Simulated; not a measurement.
# Simulated STM of Cr(110)-(rectangular two-atom cell)-Pb surface alloy

Wanted: filled- and empty-state images of Cr(110)-(rectangular two-atom cell)-Pb surface alloy.

Calculated with an electronic-structure code; plane-wave DFT, LDA, built-in PAW, in the first sound run; inputs show where later runs differ.

Most raw output is cut from this account.

## (1) Starting point

The cell holds 8 atoms: 7 Cr and 1 Pb. Its edges and angles: a = 4.073 Å, b = 2.880 Å, c = 23.521 Å, α = 90.0°, β = 90.0°, γ = 90.0°. Vacuum lies along c.

Structure file:

```cif
data_structure
_symmetry_space_group_name_H-M 'P 1'
_symmetry_Int_Tables_number 1
_cell_length_a 4.0729
_cell_length_b 2.8800
_cell_length_c 23.5214
_cell_angle_alpha 90.000
_cell_angle_beta 90.000
_cell_angle_gamma 90.000
_cell_volume 275.91
loop_
_atom_site_label
_atom_site_type_symbol
_atom_site_fract_x
_atom_site_fract_y
_atom_site_fract_z
_atom_site_occupancy
Cr1 Cr 0.00000 0.00000 0.36137 1
Cr2 Cr 0.50000 0.50000 0.36137 1
Cr3 Cr 0.00000 0.50000 0.44795 1
Cr4 Cr 0.50000 0.00000 0.44795 1
Cr5 Cr 0.00000 0.00000 0.53453 1
Cr6 Cr 0.50000 0.50000 0.53453 1
Cr7 Cr 0.00000 0.50000 0.62111 1
Pb8 Pb 0.50000 0.00000 0.63863 1
```

## (2) Relaxing the slab

The structure is relaxed first, because levels and dipoles at a surface follow the positions of the outer atoms.

The input, input.yaml:

```yaml
crystal:
  lattice:
    - [4.0729350596, 0.0, 0.0]
    - [0.0, 2.88, 0.0]
    - [0.0, 0.0, 23.5214025895]
  atoms:
    - { symbol: Cr, position: [0.0, 0.0, 0.3613730077] }
    - { symbol: Cr, position: [0.5, 0.5, 0.3613730077] }
    - { symbol: Cr, position: [0.0, 0.5, 0.4479523485] }
    - { symbol: Cr, position: [0.5, 0.0, 0.4479523485] }
    - { symbol: Cr, position: [0.0, 0.0, 0.5345316892] }
    - { symbol: Cr, position: [0.5, 0.5, 0.5345316892] }
    - { symbol: Cr, position: [0.0, 0.5, 0.62111103] }
    - { symbol: Pb, position: [0.5, 0.0, 0.6386269923] }
kpoints:
  mp_grid: { grid: [7, 10, 1] }
hamiltonian:
  xc: lda
scf:
  occupations: { method: fermi_dirac, width: 0.1 }
  convergence: { dr2_threshold: 1.0e-08 }
efield:
  axis: 3
  dipole_correction: true
  ramp_position: 0.97
  ramp_width: 0.06
relax:
  f_tol: 0.015
  max_steps: 90
  constraints: [{ sites: [0, 1, 2, 3] }]
output:
  write_potential: true
  write_density: true
  volumetric_format: npy
```

Command:

```console
$ dft run input.yaml --threads 2 --pin off --max-ram 3072MiB --backend cpu --events-out ev --progress --plain --runs-dir out
```

It took 2.7 min on 2 threads of Arm Neoverse V2, shared host; peak memory 0.69 GiB.

This run has no spin polarisation, although Cr can carry a moment.

The steps of the relaxation:

| step | energy less that of the first step (eV) | largest force component (eV/Å) |
| --- | --- | --- |
| 1 | 0.0000 | 1.9616 |
| 2 | -0.4465 | 1.4605 |
| 3 | -0.6469 | 0.4706 |
| 4 | -0.6756 | 0.1086 |
| 5 | -0.6765 | 0.0215 |
| 6 | -0.6766 | 0.0087 |

The run keeps the 4 symmetry operations that it works with, so distortions that break them were not tested.

The atoms that moved most (Å):

| atom | dx | dy | dz | length |
| --- | --- | --- | --- | --- |
| Cr7 | 0.000 | 0.000 | -0.491 | 0.491 |
| Pb8 | 0.000 | 0.000 | 0.162 | 0.162 |
| Cr5 | 0.000 | 0.000 | -0.142 | 0.142 |
| Cr6 | 0.000 | 0.000 | -0.112 | 0.112 |

This step gave:

* energy at zero smearing: -34858.2847 eV
* work function, upper face: 4.126 eV
* work function, lower face: 5.179 eV
* dipole along the normal: 0.06821 e·Å
* step between the vacuum levels: -1.052 eV

The relaxation took 6 steps and lowered the energy by 0.68 eV; the largest force on the free atoms ends at 0.0087 eV/Å.

The work function of the upper face is 4.13 eV.

## (3) Images and spectra

This step: plane-wave DFT, LDA, built-in PAW; Tersoff-Hamann images.

In the Tersoff-Hamann model the current follows the density of the states between the Fermi level and the bias, at the tip's place. That density is a faint tail, so the mesh is dense, empty bands are added and converged tightly, and narrow windows give the spectrum.

The input, input.yaml:

```yaml
crystal:
  lattice:
    - [4.0729350596, 0.0, 0.0]
    - [0.0, 2.88, 0.0]
    - [0.0, 0.0, 23.5214025895]
  atoms:
    - { symbol: Cr, position: [0.0, 0.0, 0.3613730077] }
    - { symbol: Cr, position: [0.5, 0.5, 0.3613730077] }
    - { symbol: Cr, position: [0.0, 0.5, 0.4479523485] }
    - { symbol: Cr, position: [0.5, 0.0, 0.4479523485] }
    - { symbol: Cr, position: [0.0, 0.0, 0.5285087642] }
    - { symbol: Cr, position: [0.5, 0.5, 0.5297518832] }
    - { symbol: Cr, position: [0.0, 0.5, 0.600218885] }
    - { symbol: Pb, position: [0.5, 0.0, 0.6455073394] }
kpoints:
  mp_grid: { grid: [16, 20, 1] }
hamiltonian:
  xc: lda
scf:
  occupations: { method: fermi_dirac, width: 0.05 }
  convergence: { dr2_threshold: 1.0e-09 }
  n_extra_bands: 18
efield:
  axis: 3
  dipole_correction: true
  ramp_position: 0.97
  ramp_width: 0.06
output:
  band_densities:
    - { e_range: [-0.3, 0] }
    - { e_range: [-1.0, 0] }
    - { e_range: [-2.0, 0] }
    - { e_range: [0, 0.3] }
    - { e_range: [0, 1.0] }
    - { e_range: [0, 2.0] }
    - { e_range: [-2.0, -1.8] }
    - { e_range: [-1.8, -1.6] }
    - { e_range: [-1.6, -1.4] }
    - { e_range: [-1.4, -1.2] }
    - { e_range: [-1.2, -1.0] }
    - { e_range: [-1.0, -0.8] }
    - { e_range: [-0.8, -0.6] }
    - { e_range: [-0.6, -0.4] }
    - { e_range: [-0.4, -0.2] }
    - { e_range: [-0.2, 0.0] }
    - { e_range: [0.0, 0.2] }
    - { e_range: [0.2, 0.4] }
    - { e_range: [0.4, 0.6] }
    - { e_range: [0.6, 0.8] }
    - { e_range: [0.8, 1.0] }
    - { e_range: [1.0, 1.2] }
    - { e_range: [1.2, 1.4] }
    - { e_range: [1.4, 1.6] }
    - { e_range: [1.6, 1.8] }
    - { e_range: [1.8, 2.0] }
  band_residual_tolerance: 0.0001
  dos: { projected: true, e_range: [-5, 4] }
  write_potential: true
  write_density: true
  volumetric_format: npy
```

Elapsed: 5.8 min, on 2 threads; peak memory 2 GiB.

Numbers from this step:

```yaml
energy_at_zero_smearing: -34858.2844 eV
work_function_upper_face: 4.124 eV
work_function_lower_face: 5.191 eV
dipole_along_the_normal: 0.06920 e·Å
decay_constant_at_minus_0p3_v: 1.209 Å⁻¹
decay_constant_at_minus_1_v: 1.236 Å⁻¹
decay_constant_at_minus_2_v: 1.277 Å⁻¹
decay_constant_at_plus_0p3_v: 1.183 Å⁻¹
decay_constant_at_plus_1_v: 1.111 Å⁻¹
decay_constant_at_plus_2_v: 0.9687 Å⁻¹
step_between_the_vacuum_levels: -1.067 eV
```

Tip height over the top atom over a1 and a2. Constant current at the density 3.858e-04 e/Å^3, sample bias +1 V.

Values in Å, 12 rows by 16 columns, each cell a mean:
```
2.53 2.62 2.77 2.92 3.05 3.14 3.21 3.24 3.25 3.23 3.18 3.10 2.99 2.85 2.70 2.56
2.53 2.62 2.76 2.91 3.03 3.13 3.19 3.23 3.24 3.22 3.17 3.09 2.98 2.84 2.69 2.56
2.53 2.61 2.75 2.89 3.02 3.11 3.18 3.21 3.22 3.20 3.15 3.07 2.96 2.83 2.68 2.56
2.54 2.61 2.73 2.87 2.99 3.09 3.15 3.19 3.20 3.18 3.13 3.05 2.94 2.81 2.67 2.57
2.54 2.61 2.72 2.86 2.98 3.07 3.14 3.17 3.18 3.16 3.11 3.03 2.92 2.80 2.67 2.57
2.54 2.61 2.72 2.85 2.97 3.06 3.13 3.16 3.17 3.15 3.10 3.02 2.92 2.79 2.66 2.57
2.54 2.61 2.72 2.85 2.97 3.07 3.13 3.17 3.18 3.15 3.10 3.03 2.92 2.79 2.66 2.57
2.54 2.61 2.73 2.87 2.99 3.08 3.15 3.18 3.19 3.17 3.12 3.04 2.93 2.80 2.67 2.57
2.54 2.61 2.74 2.88 3.01 3.10 3.17 3.20 3.21 3.19 3.14 3.06 2.95 2.82 2.68 2.57
2.53 2.61 2.76 2.90 3.03 3.12 3.19 3.23 3.23 3.21 3.16 3.08 2.97 2.84 2.69 2.56
2.53 2.62 2.77 2.92 3.04 3.14 3.20 3.24 3.25 3.23 3.18 3.10 2.99 2.85 2.69 2.56
2.53 2.62 2.77 2.92 3.05 3.14 3.21 3.25 3.25 3.23 3.18 3.10 2.99 2.85 2.70 2.56
```
Columns: a1 from 0 to 0.967; rows upwards: a2 from 0 to 0.95.

Tip height over the top atom over a1 and a2. Constant current at the density 1.389e-05 e/Å^3, sample bias +1 V.

Values in Å, 12 rows by 16 columns, each cell a mean:
```
4.24 4.28 4.36 4.44 4.52 4.59 4.63 4.66 4.66 4.65 4.61 4.56 4.49 4.40 4.32 4.25
4.24 4.28 4.35 4.44 4.52 4.58 4.63 4.65 4.66 4.64 4.61 4.56 4.49 4.40 4.32 4.25
4.23 4.27 4.35 4.44 4.52 4.58 4.62 4.65 4.65 4.64 4.61 4.55 4.48 4.40 4.31 4.25
4.23 4.27 4.35 4.43 4.51 4.57 4.62 4.64 4.65 4.63 4.60 4.55 4.48 4.39 4.31 4.25
4.23 4.27 4.34 4.43 4.51 4.57 4.61 4.64 4.64 4.63 4.60 4.54 4.47 4.39 4.31 4.24
4.23 4.27 4.34 4.43 4.50 4.57 4.61 4.64 4.64 4.63 4.59 4.54 4.47 4.39 4.31 4.24
4.23 4.27 4.34 4.43 4.51 4.57 4.61 4.64 4.64 4.63 4.59 4.54 4.47 4.39 4.31 4.24
4.23 4.27 4.35 4.43 4.51 4.57 4.62 4.64 4.65 4.63 4.60 4.54 4.47 4.39 4.31 4.25
4.23 4.27 4.35 4.44 4.51 4.58 4.62 4.65 4.65 4.64 4.60 4.55 4.48 4.40 4.31 4.25
4.23 4.28 4.35 4.44 4.52 4.58 4.63 4.65 4.66 4.64 4.61 4.55 4.48 4.40 4.31 4.25
4.24 4.28 4.36 4.44 4.52 4.59 4.63 4.66 4.66 4.65 4.61 4.56 4.49 4.40 4.32 4.25
4.24 4.28 4.36 4.44 4.52 4.59 4.63 4.66 4.66 4.65 4.61 4.56 4.49 4.40 4.32 4.25
```
Columns: a1 from 0 to 0.967; rows upwards: a2 from 0 to 0.95.

Tip height over the top atom over a1 and a2. Constant current at the density 7.302e-05 e/Å^3, sample bias -0.3 V.

Ten even steps from '_' (2.76 Å) to '@' (3.15 Å):
```
______..::--==++**##%%%%@@@@@@@@@@@@@@%%%%##**++==--::..____
______..::--==++**##%%%%@@@@@@@@@@@@@@%%%%##**++==--::..____
____....::--==++**##%%%%@@@@@@@@@@@@@@%%%%##**++==--::....__
__....::::--==++**####%%%%@@@@@@@@@@%%%%####**++==--::::....
......::----==++**####%%%%@@@@@@@@@@%%%%####**++==----::....
....::::----==++****##%%%%%%@@@@@@%%%%%%##****++==----::::..
::::::::--====++****####%%%%%%%%%%%%%%####****++====--::::::
::::::::--====++****####%%%%%%%%%%%%%%####****++====--::::::
::::::----====++****####%%%%%%%%%%%%%%####****++====----::::
::::::----====++****####%%%%%%%%%%%%%%####****++====----::::
::::::----====++****####%%%%%%%%%%%%%%####****++====----::::
::::::::--====++****####%%%%%%%%%%%%%%####****++====--::::::
::::::::--====++****####%%%%%%%%%%%%%%####****++====--::::::
....::::----==++****##%%%%%%@@@@@@%%%%%%##****++==----::::..
......::----==++**####%%%%@@@@@@@@@@%%%%####**++==----::....
__....::::--==++**####%%%%@@@@@@@@@@%%%%####**++==--::::....
____....::--==++**##%%%%@@@@@@@@@@@@@@%%%%##**++==--::....__
______..::--==++**##%%%%@@@@@@@@@@@@@@%%%%##**++==--::..____
______..::--==++**##%%%%@@@@@@@@@@@@@@%%%%##**++==--::..____
______..::--==++**##%%%%@@@@@@@@@@@@@@%%%%##**++==--::..____
```
Columns: a1 from 0 to 0.967; rows upwards: a2 from 0 to 0.95.

Tip height over the top atom over a1 and a2. Constant current at the density 3.484e-04 e/Å^3, sample bias -2 V.

Ten even steps from '_' (2.83 Å) to '@' (3.16 Å):
```
......::--==++++**##%%%%@@@@@@@@@@@@@@%%%%##**++++==--::....
__....::::--==++**##%%%%@@@@@@@@@@@@@@%%%%##**++==--::::....
____..::::--==++**####%%%%@@@@@@@@@@%%%%####**++==--::::..__
____....::--==++++**####%%%%%%%%%%%%%%####**++++==--::....__
____....::----==++****####%%%%%%%%%%####****++==----::....__
______....::--==++++****##############****++++==--::....____
______....::----==++++******######******++++==----::....____
________..::::--====++++**************++++====--::::..______
________....::----====++++++******++++++====----::....______
________....::----====++++++******++++++====----::....______
________....::----====++++++******++++++====----::....______
________..::::--====++++**************++++====--::::..______
______....::----==++++******######******++++==----::....____
______....::--==++++****##############****++++==--::....____
____....::----==++****####%%%%%%%%%%####****++==----::....__
____....::--==++++**####%%%%%%%%%%%%%%####**++++==--::....__
____..::::--==++**####%%%%@@@@@@@@@@%%%%####**++==--::::..__
__....::::--==++**##%%%%@@@@@@@@@@@@@@%%%%##**++==--::::....
......::--==++++**##%%%%@@@@@@@@@@@@@@%%%%##**++++==--::....
......::--==++++**##%%%%@@@@@@@@@@@@@@%%%%##**++++==--::....
```
Columns: a1 from 0 to 0.967; rows upwards: a2 from 0 to 0.95.

Density over a1 and a2. Constant height 4.5 Å over the top atom, sample bias -0.3 V.

Ten even steps from '_' (1.53 × 1e-6 e/Å³) to '@' (2.44 × 1e-6 e/Å³):
```
________..::--==++**##%%@@@@@@@@@@@@@@%%##**++==--::..______
________..::--==++**##%%%%@@@@@@@@@@%%%%##**++==--::..______
______....::--==++**##%%%%@@@@@@@@@@%%%%##**++==--::....____
______....::--==++**##%%%%@@@@@@@@@@%%%%##**++==--::....____
______....::--==++**##%%%%@@@@@@@@@@%%%%##**++==--::....____
______..::::--==++**##%%%%@@@@@@@@@@%%%%##**++==--::::..____
____....::::--==++**####%%@@@@@@@@@@%%####**++==--::::....__
____....::::--==++**####%%@@@@@@@@@@%%####**++==--::::....__
____....::::--==++**####%%%%@@@@@@%%%%####**++==--::::....__
____....::::--==++**####%%%%@@@@@@%%%%####**++==--::::....__
____....::::--==++**####%%%%@@@@@@%%%%####**++==--::::....__
____....::::--==++**####%%@@@@@@@@@@%%####**++==--::::....__
____....::::--==++**####%%@@@@@@@@@@%%####**++==--::::....__
______..::::--==++**##%%%%@@@@@@@@@@%%%%##**++==--::::..____
______....::--==++**##%%%%@@@@@@@@@@%%%%##**++==--::....____
______....::--==++**##%%%%@@@@@@@@@@%%%%##**++==--::....____
______....::--==++**##%%%%@@@@@@@@@@%%%%##**++==--::....____
________..::--==++**##%%%%@@@@@@@@@@%%%%##**++==--::..______
________..::--==++**##%%@@@@@@@@@@@@@@%%##**++==--::..______
________..::--==++**##%%@@@@@@@@@@@@@@%%##**++==--::..______
```
Columns: a1 from 0 to 0.967; rows upwards: a2 from 0 to 0.95.

Local density of states 4 A over the top atom against energy, zero at the Fermi level; values in e/(Å³ eV):

| energy (eV) | mean over the cell | over Pb (atom 8) | over Cr (atom 7) |
| --- | --- | --- | --- |
| -1.90 | 1.6e-5 | 2.0e-5 | 1.2e-5 |
| -1.70 | 1.8e-5 | 1.9e-5 | 1.6e-5 |
| -1.50 | 9.2e-6 | 1.2e-5 | 6.9e-6 |
| -1.30 | 8.5e-6 | 1.2e-5 | 5.6e-6 |
| -1.10 | 8.8e-6 | 1.3e-5 | 5.4e-6 |
| -0.90 | 9.4e-6 | 1.6e-5 | 5.8e-6 |
| -0.70 | 1.1e-5 | 1.2e-5 | 1.0e-5 |
| -0.50 | 1.5e-5 | 1.9e-5 | 1.3e-5 |
| -0.30 | 2.3e-5 | 2.9e-5 | 1.9e-5 |
| -0.10 | 2.0e-5 | 2.6e-5 | 1.4e-5 |
| 0.10 | 2.8e-5 | 3.8e-5 | 1.9e-5 |
| 0.30 | 2.5e-5 | 3.8e-5 | 1.5e-5 |
| 0.50 | 5.7e-5 | 7.8e-5 | 4.1e-5 |
| 0.70 | 3.8e-5 | 6.3e-5 | 1.7e-5 |
| 0.90 | 6.3e-5 | 1.1e-4 | 1.8e-5 |
| 1.10 | 7.5e-5 | 1.1e-4 | 4.2e-5 |
| 1.30 | 1.1e-4 | 1.6e-4 | 6.5e-5 |
| 1.50 | 1.8e-4 | 2.4e-4 | 1.2e-4 |
| 1.70 | 1.3e-4 | 1.7e-4 | 9.1e-5 |
| 1.90 | 1.0e-4 | 1.3e-4 | 7.7e-5 |

States from 0 to 0.3 eV. Planar mean of the window's density against height over the top atom:

| height over the top atom (Å) | planar mean of the window's density (e/Å³) |
| --- | --- |
| 1.50 | 0.00183 |
| 1.75 | 0.00115 |
| 2.00 | 7.0e-4 |
| 2.25 | 4.1e-4 |
| 2.50 | 2.4e-4 |
| 2.75 | 1.4e-4 |
| 3.00 | 7.7e-5 |
| 3.25 | 4.3e-5 |
| 3.50 | 2.4e-5 |
| 3.75 | 1.3e-5 |
| 4.00 | 7.4e-6 |
| 4.25 | 4.1e-6 |
| 4.50 | 2.3e-6 |
| 4.75 | 1.2e-6 |
| 5.00 | 6.9e-7 |
| 5.25 | 3.8e-7 |
| 5.50 | 2.1e-7 |
| 5.75 | 1.2e-7 |
| 6.00 | 6.6e-8 |
| 6.25 | 3.7e-8 |
| 6.50 | 2.1e-8 |
| 6.75 | 1.2e-8 |

Projected DOS per atom over height of the atomic layer and energy from the Fermi level. Layers: Cr2 Cr2 Cr2 Cr Pb from below.

Ten even steps from '_' (0.14 states/eV) to '@' (3.13 states/eV), each cell a mean:
```
::::::::..
--==++==..
==++**==__
@@@@%%++..
%%%%++++..
++==--++__
++::::==__
==::--**__
==::::==__
++::::--..
##::::--__
##====**..
======++::
++####++..
::======..
::::::::__
--==::::..
..==--....
..++==....
__..::____
__________
__________
```
Columns: height of the atomic layer (Å) from 8.5 to 15.2 (not evenly spaced); rows upwards: energy from the Fermi level (eV) from -4.97 to 2.52.

Band density in the ca plane at fractional y = 0.000, with atoms of Cr and Pb within 0.2 Å of it.

Ten steps, logarithmic in the rise over the least value, from '0' (0.00 Å⁻³) to '9' (0.48 Å⁻³), each cell a mean:
```
12357986311222367532222100000000000000000000
12344542111222235321122110000000000000000000
12333321112321112211111111100000000000000000
12233222225532112211010011110000000000000000
11222222247752112221001221111000000000000000
11222222247862122321001221111000000000000000
12233222236642112221000111110000000000000000
12233321123431112211111011110000000000000000
12334432112221123211111111000000000000000000
12356764211222246422222100000000000000000000
12468996311222467632222100000000000000000000
```
Columns run along c (16.0 Å, from fractional 0.28 to 0.96 of the cell), rows up along a (4.1 Å). Atoms in or near the plane, at fractional coordinates: Cr at (0.36, 0.00), Cr at (0.45, 0.50), Cr at (0.53, 0.00), Pb at (0.65, 0.50).

(Continued in part 2 of 2.)

[Logs are printed without paths, hosts, clocks, repeated set-up lines and the standing remarks that a program may print on its own settings, such as how far it seeks lower states.]

[Hosts, paths, dates, database ids (printed as entryN), source tags and the programs' standing remarks are cut or masked in the printed files.]
